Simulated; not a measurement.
# Structural relaxation of random alloy of the monoclinic HfO2-TiO2 line, x = 0.1875 (96 atoms), part 2 of 4

Aim: bring random alloy of the monoclinic HfO2-TiO2 line, x = 0.1875 (96 atoms) to a nearby minimum of the energy and see what moves.

Kohn-Sham DFT, PBE, PAW (set soft_2), plane waves.

The cell: 26 Hf, 6 Ti and 64 O. The host structure and its lattice constant were typed by rule, without a check against the phase diagram. No spin–orbit coupling is included.

So far. Step 2 (Single point at the start): Neighbours are counted within 2.82 Å (O-Hf), 2.64 Å (O-Ti).

## Step 3: Cell and atoms relaxed

Cell and atoms are freed together, to release stress as well as forces.

input.yaml reads:

```yaml
crystal:
  lattice:
    - [10.18337, 0.0, 0.0]
    - [0.0, 10.28243, 0.0]
    - [-1.75774, 0.0, 10.39238]
  atoms:
    [... the 96 atom lines of step 2 ...]
kpoints:
  mp_grid: { grid: [2, 2, 2] }
hamiltonian:
  xc: pbe
scf:
  occupations: { method: fermi_dirac, width: 0.025 }
output:
  forces: true
relax:
  f_tol: 0.04
  max_steps: 150
  cell: {}
```

Command:

```
$ dft run input.yaml --threads 6 --pin off --max-ram 102400MiB --backend cuda --events-out ev --progress --plain --runs-dir out
```

Numbers of over 12 decimals in the logs are rounded to 6 here.

The program printed:

```text
[...]
GPU FFT provider: cuFFT
GPU libraries: cuBLAS 13.8.2, cuFFT 12.4.0, cuSOLVER 12.3.4
Crystal: 96 atoms, lattice volume = 1088.184 Å³
Basis set: ecut = 420 eV, 21293 PW (Γ), exchange–correlation on 144×144×144 points (8 copies of the dense FFT grid, shifted against one another)
Bands: 680, of which v1, the nominal top of the filled ones, is band 566 counted from 1 (565 counted from 0)
Symmetry: 1 space group operations
[...]
k-points: 8
[...]
GPU buffer pool allocated for 373248 grid points (all kernels)
[...]
SCF iter   1: F=—  HF=-460230.359778 eV  |F-HF|=—  |Δ(HF+E_count)|=         —  Δρ=4.85e-3  dr2=4.38e-1  ethr=1.77e-3  ⟨swp⟩=5.0  Hψ=16323  notcnv=0  defer=657
[...]
SCF iter  12: F=-460230.298549 eV  HF=-460230.298549 eV  |F-HF|=1.46e-9  |Δ(HF+E_count)|=   1.69e-8  Δρ=1.51e-6  dr2=3.09e-8  ethr=8.83e-12  ⟨swp⟩=3.1  Hψ=14518  notcnv=0
SCF 1 converged in 12 iterations: F = -460230.298549 eV  dr2 = 3.09e-8
[...]
relax step   1: F+E_penalty+E_count = -460230.29854928 eV  Δ(F+E_penalty+E_count) = +0.000e0 eV  max|allowed force component| = 1.955e0 eV/Å  Δτ_max = 0.0000 Å  P = +4.172 GPa  Ω = 1088.184 Å³  (12 SCF iters, dr2 threshold 1.00e-7 eV, accepted)
[... from here on, the SCF cycles and remarks between the steps are left out ...]
relax step   2: F+E_penalty+E_count = -460232.66225863 eV  Δ(F+E_penalty+E_count) = -2.364e0 eV  max|allowed force component| = 8.463e-1 eV/Å  Δτ_max = 0.1460 Å  P = -1.803 GPa  Ω = 1105.339 Å³  energy of the carried Pulay correction = -8.277e-2 eV  (9 SCF iters, dr2 threshold 9.60e-6 eV, accepted)
relax step   3: F+E_penalty+E_count = -460233.17637817 eV  Δ(F+E_penalty+E_count) = -5.141e-1 eV  max|allowed force component| = 2.127e0 eV/Å  Δτ_max = 0.2000 Å  P = +1.476 GPa  Ω = 1098.512 Å³  energy of the carried Pulay correction = -4.999e-2 eV  (9 SCF iters, dr2 threshold 9.60e-6 eV, accepted)
relax step   4: F+E_penalty+E_count = -460233.42212497 eV  Δ(F+E_penalty+E_count) = -2.457e-1 eV  max|allowed force component| = 5.422e-1 eV/Å  Δτ_max = 0.2000 Å  P = -0.280 GPa  Ω = 1111.441 Å³  energy of the carried Pulay correction = -1.119e-1 eV  (9 SCF iters, dr2 threshold 9.60e-6 eV, accepted)
relax step   5: F+E_penalty+E_count = -460233.59645965 eV  Δ(F+E_penalty+E_count) = -1.743e-1 eV  max|allowed force component| = 1.736e-1 eV/Å  Δτ_max = 0.0820 Å  P = +0.060 GPa  Ω = 1108.194 Å³  energy of the carried Pulay correction = -9.642e-2 eV  (8 SCF iters, dr2 threshold 9.60e-6 eV, accepted)
relax step   6: F+E_penalty+E_count = -460233.60812228 eV  Δ(F+E_penalty+E_count) = -1.166e-2 eV  max|allowed force component| = 5.472e-2 eV/Å  Δτ_max = 0.0256 Å  P = +0.009 GPa  Ω = 1107.982 Å³  energy of the carried Pulay correction = -9.541e-2 eV  (7 SCF iters, dr2 threshold 1.88e-6 eV, accepted)
relax step   7: F+E_penalty+E_count = -460233.60938633 eV  Δ(F+E_penalty+E_count) = -1.264e-3 eV  max|allowed force component| = 6.931e-3 eV/Å  Δτ_max = 0.0066 Å  P = -0.001 GPa  Ω = 1108.017 Å³  energy of the carried Pulay correction = -9.557e-2 eV  (7 SCF iters, dr2 threshold 1.87e-7 eV, accepted)
relax step   8: F+E_penalty+E_count = -460233.71852342 eV  Δ(F+E_penalty+E_count) = -1.091e-1 eV  max|allowed force component| = 6.770e-3 eV/Å  Δτ_max = 0.0000 Å  P = +0.165 GPa  Ω = 1108.017 Å³  stress off target by 2.25e-1 GPa  SCF on the basis re-selected at this cell (its energy is not comparable with the rows above)  (8 SCF iters)
relax step   9: F+E_penalty+E_count = -460233.71416478 eV  Δ(F+E_penalty+E_count) = +4.359e-3 eV  max|allowed force component| = 7.568e-3 eV/Å  Δτ_max = 0.0036 Å  P = -0.006 GPa  Ω = 1109.064 Å³  energy of the carried Pulay correction = -5.031e-3 eV  (7 SCF iters, dr2 threshold 1.27e-7 eV, accepted)
relax step  10: F+E_penalty+E_count = -460233.71999957 eV  Δ(F+E_penalty+E_count) = -5.835e-3 eV  max|allowed force component| = 7.612e-3 eV/Å  Δτ_max = 0.0000 Å  P = -0.003 GPa  Ω = 1109.064 Å³  stress off target by 7.92e-3 GPa  SCF on the basis re-selected at this cell (its energy is not comparable with the rows above)  (7 SCF iters)
[...]
SCF converged after 7 iterations
Free energy (F): -460233.720000 eV
[...]
Internal energy: -460233.720000 eV  (E = F + TS)
E sigma→0 (E₀):  -460233.720000 eV
Fermi energy:    14.202256 eV
[...]
--- Forces (eV/Å), atoms counted from 1 ---
  atom   1  Hf    -0.00585583    -0.00134859     0.00099331
  atom   2  Hf     0.00349981     0.00143787     0.00222947
  atom   3  Ti    -0.00308289    -0.00239597     0.00036033
  atom   4  Hf    -0.00129507    -0.00061992     0.00110734
  atom   5  O      0.00124849    -0.00193017    -0.00122084
  atom   6  O      0.00224751     0.00002869    -0.00050496
  atom   7  O      0.00220629    -0.00185586    -0.00209765
  atom   8  O     -0.00017216     0.00066086     0.00076447
  atom   9  O      0.00149515    -0.00112524     0.00068797
  atom  10  O     -0.00082019    -0.00178912     0.00022368
  atom  11  O     -0.00081108    -0.00063674     0.00153804
  atom  12  O      0.00067108     0.00153703    -0.00089978
  atom  13  Hf    -0.00123588     0.00061218     0.00369845
  atom  14  Ti    -0.00256744    -0.00204895    -0.00179262
[...]
atom  95  O     -0.00034979     0.00037856    -0.00040643
  atom  96  O      0.00066737     0.00121833    -0.00132087
  max |Σ_I F_I| component: 3.46e-6 eV/Å
--- Stress (GPa, compression-positive) ---
       -0.006428      -0.001780      -0.000975
       -0.001780      -0.005651       0.002435
       -0.000975       0.002435       0.003879
  P = ⅓ Tr σ = -0.0027 GPa (-0.027 kbar)
--- Band table (eV; the first three rows and the last of 8) ---
[...]
--- Relaxed structure (8 steps of the walk, 8 accepted, 2 SCFs on fresh bases) ---
  F+E_penalty+E_count = -460233.71999957 eV   max|allowed force component| = 7.612e-3 eV/Å   (the final SCF, on the basis selected at the relaxed cell)
  cell:  # Å, volume = 1109.0644 Å³
    - [10.221272, -0.014320, -0.013539]
    - [-0.014459, 10.321683, 0.00291118]
    - [-1.778099, 0.00541408, 10.514763]
  atoms:
    - { symbol: Hf, position: [0.138677, 0.017120, 0.108036] }
    - { symbol: Hf, position: [0.366076, 0.268017, 0.146283] }
    - { symbol: Ti, position: [0.370756, 0.467675, 0.391715] }
    - { symbol: Hf, position: [0.145989, 0.229324, 0.358909] }
[...]
- { symbol: O, position: [0.723067, 0.871616, 0.988412] }
```

Wall time 38 s (1 × NVIDIA H100 80GB HBM3 with 6 threads of AMD EPYC 7R13 (Zen 3), shared host); peak memory 1.6 GiB.

That memory is the host's; the program planned up to 18.5 GiB on the GPU.

The program notes that the band table was not solved further than the SCF left it.

Relaxation path:

| step | energy less that of the first step (eV) | largest force component (eV/Å) | pressure (GPa) | volume (Å³) |
| --- | --- | --- | --- | --- |
| 1 | 0.0000 | 1.9554 | 4.17 | 1088.18 |
| 2 | -2.3637 | 0.8463 | -1.80 | 1105.34 |
| 3 | -2.8778 | 2.1272 | 1.48 | 1098.51 |
| 4 | -3.1236 | 0.5422 | -0.28 | 1111.44 |
| 5 | -3.2979 | 0.1736 | 0.06 | 1108.19 |
| 6 | -3.3096 | 0.0547 | 0.01 | 1107.98 |
| 7 | -3.3108 | 0.0069 | 0.00 | 1108.02 |
| 8* | -3.4200 | 0.0068 | 0.16 | 1108.02 |
| 9 | -3.4156 | 0.0076 | -0.01 | 1109.06 |
| 10* | -3.4215 | 0.0076 | 0.00 | 1109.06 |

Relaxation steps marked * repeat the geometry before them on a plane-wave basis chosen anew for their cell, so energy and pressure can jump there.

| cell as run | before | after | change |
| --- | --- | --- | --- |
| a (Å) | 10.183 | 10.221 | +0.4 % |
| b (Å) | 10.282 | 10.322 | +0.4 % |
| c (Å) | 10.540 | 10.664 | +1.2 % |
| α (°) | 90.00 | 89.94 | -0.1 % |
| β (°) | 99.60 | 99.67 | +0.1 % |
| γ (°) | 90.00 | 90.16 | +0.2 % |
| volume (Å³/atom) | 11.34 | 11.55 | +1.9 % |

The atoms that moved most (Å, as changes of fractional coordinates times the final cell):

| atom | dx | dy | dz | length |
| --- | --- | --- | --- | --- |
| O22 | 0.008 | 0.196 | 0.155 | 0.250 |
| O12 | 0.092 | 0.168 | -0.112 | 0.222 |
| O36 | 0.147 | 0.147 | -0.077 | 0.221 |
| O11 | 0.068 | -0.110 | 0.168 | 0.212 |
| O53 | -0.029 | -0.043 | 0.169 | 0.177 |
| O35 | 0.023 | -0.123 | 0.120 | 0.173 |
| O21 | 0.081 | -0.055 | -0.139 | 0.170 |
| O19 | 0.048 | 0.033 | -0.158 | 0.168 |

The relaxation changed the energy by -35.6 meV/atom, and atoms moved by 0.11 Å r.m.s., 0.25 Å at most.

## Step 4: Structure statistics after relaxation

Bonds before and after, by the cutoffs listed below:

| pair | bonds before | bonds after | mean before (Å) | mean after (Å) | spread before (Å) | spread after (Å) |
| --- | --- | --- | --- | --- | --- | --- |
| O-Hf | 182 | 182 | 2.132 | 2.157 | 0.079 | 0.087 |
| O-Ti | 42 | 42 | 2.135 | 2.106 | 0.084 | 0.192 |

Density 8.91 g/cm³, 11.55 Å³ an atom.

g(r), total and by pair (bins of 0.2 Å):

| r (Å) | total | O-O | O-Hf | O-Ti | Hf-Hf | Hf-Ti | Ti-Ti |
| --- | --- | --- | --- | --- | --- | --- | --- |
| 1.80 | 0.17 | 0.00 | 0.00 | 1.98 | 0.00 | 0.00 | 0.00 |
| 2.00 | 1.63 | 0.00 | 3.13 | 5.91 | 0.00 | 0.00 | 0.00 |
| 2.20 | 2.54 | 0.00 | 6.66 | 1.67 | 0.00 | 0.00 | 0.00 |
| 2.40 | 0.46 | 0.29 | 0.64 | 1.22 | 0.00 | 0.00 | 0.00 |
| 2.60 | 1.37 | 3.02 | 0.00 | 0.35 | 0.00 | 0.00 | 0.00 |
| 2.80 | 1.00 | 2.25 | 0.00 | 0.00 | 0.00 | 0.00 | 0.00 |
| 3.00 | 0.94 | 2.12 | 0.00 | 0.00 | 0.00 | 0.00 | 0.00 |
| 3.20 | 0.28 | 0.53 | 0.00 | 0.00 | 0.00 | 0.54 | 7.00 |
| 3.40 | 0.84 | 0.40 | 0.00 | 0.00 | 6.82 | 4.92 | 0.00 |
| 3.60 | 1.08 | 0.87 | 1.12 | 1.04 | 1.24 | 3.13 | 0.00 |
| 3.80 | 1.11 | 0.90 | 1.33 | 1.69 | 0.44 | 1.17 | 5.16 |
| 4.00 | 1.46 | 1.39 | 1.35 | 1.08 | 3.21 | 1.02 | 0.00 |
| 4.20 | 1.06 | 0.89 | 1.37 | 1.72 | 0.00 | 0.66 | 1.41 |
| 4.40 | 1.08 | 0.63 | 1.74 | 1.79 | 0.07 | 0.29 | 1.23 |
| 4.60 | 1.00 | 0.62 | 1.51 | 1.47 | 0.63 | 0.28 | 0.00 |
| 4.80 | 0.88 | 0.70 | 1.34 | 1.04 | 0.00 | 0.00 | 0.00 |
| 5.00 | 0.66 | 0.66 | 0.67 | 0.60 | 0.56 | 0.90 | 0.00 |
| 5.20 | 1.02 | 1.41 | 0.46 | 0.42 | 1.75 | 1.55 | 1.83 |
| 5.40 | 1.36 | 2.00 | 0.83 | 1.06 | 0.69 | 0.89 | 0.00 |
| 5.60 | 0.85 | 0.90 | 0.95 | 0.85 | 0.16 | 0.63 | 0.81 |
| 5.80 | 1.10 | 0.96 | 0.99 | 0.78 | 2.35 | 2.29 | 0.73 |
| 6.00 | 0.72 | 0.72 | 0.78 | 1.00 | 0.33 | 0.47 | 0.00 |
| 6.20 | 1.07 | 1.50 | 0.60 | 0.81 | 1.08 | 0.88 | 0.65 |
| 6.40 | 1.00 | 1.08 | 0.82 | 0.75 | 1.35 | 1.79 | 2.37 |
| 6.60 | 1.01 | 0.66 | 1.30 | 1.03 | 1.72 | 1.09 | 0.56 |
| 6.80 | 1.19 | 0.85 | 1.58 | 1.61 | 0.90 | 1.10 | 0.54 |
| 7.00 | 0.64 | 0.48 | 0.92 | 0.94 | 0.08 | 0.29 | 0.51 |
| 7.20 | 1.09 | 1.11 | 1.00 | 1.04 | 1.19 | 1.84 | 0.00 |

Bonds by pair of elements; cutoffs follow the first minimum of g(r), held within bounds set by covalent radii, and pairs that aren't listed don't count as bonded:

| pair A-B | cutoff (Å) | bonds | mean length (Å) | spread (Å) | shortest (Å) | B about A | A about B |
| --- | --- | --- | --- | --- | --- | --- | --- |
| O-Hf | 2.82 | 182 | 2.16 | 0.087 | 2.02 | 2.84 | 7 |
| O-Ti | 2.93 | 42 | 2.11 | 0.192 | 1.84 | 0.656 | 7 |

How many atoms have how many bonded neighbours:

| element | mean | 3 | 4 | 7 |
| --- | --- | --- | --- | --- |
| Hf | 7 | 0 | 0 | 26 |
| O | 3.5 | 32 | 32 | 0 |
| Ti | 7 | 0 | 0 | 6 |

Bond angles (no mean is given where the spread exceeds 20°):

| angle | count | mean (°) | spread (°) |
| --- | --- | --- | --- |
| O-Hf-O | 546 | - | - |
| Hf-O-Hf | 190 | 112 | 15.2 |
| O-Ti-O | 126 | - | - |
| Hf-O-Ti | 88 | 111 | 13.6 |
| Ti-O-Ti | 10 | 121 | 19.6 |

Bond length by coordination (bonds to H left out):

| element | coordination | atoms | mean bond length (Å) |
| --- | --- | --- | --- |
| O | 3 | 32 | 2.07 |
| O | 4 | 32 | 2.21 |

For some of the pairs, g(r) has its first main peak near 2.67 Å (O-O), 2.14 Å (O-Hf), 2.01 Å (O-Ti), 3.43 Å (Hf-Hf) and 3.46 Å (Hf-Ti). By these cutoffs all Hf atoms have 7, 50 % of O atoms have 3 and as many 4 and all Ti atoms have 7 bonded neighbours.

[end of part 2 of 4]

[Logs are printed without paths, hosts, clocks, repeated set-up lines and the standing remarks that a program may print on its own settings, such as how far it seeks lower states.]

[Hosts, paths, dates, database ids (printed as entryN), source tags and the programs' standing remarks are cut or masked in the printed files.]
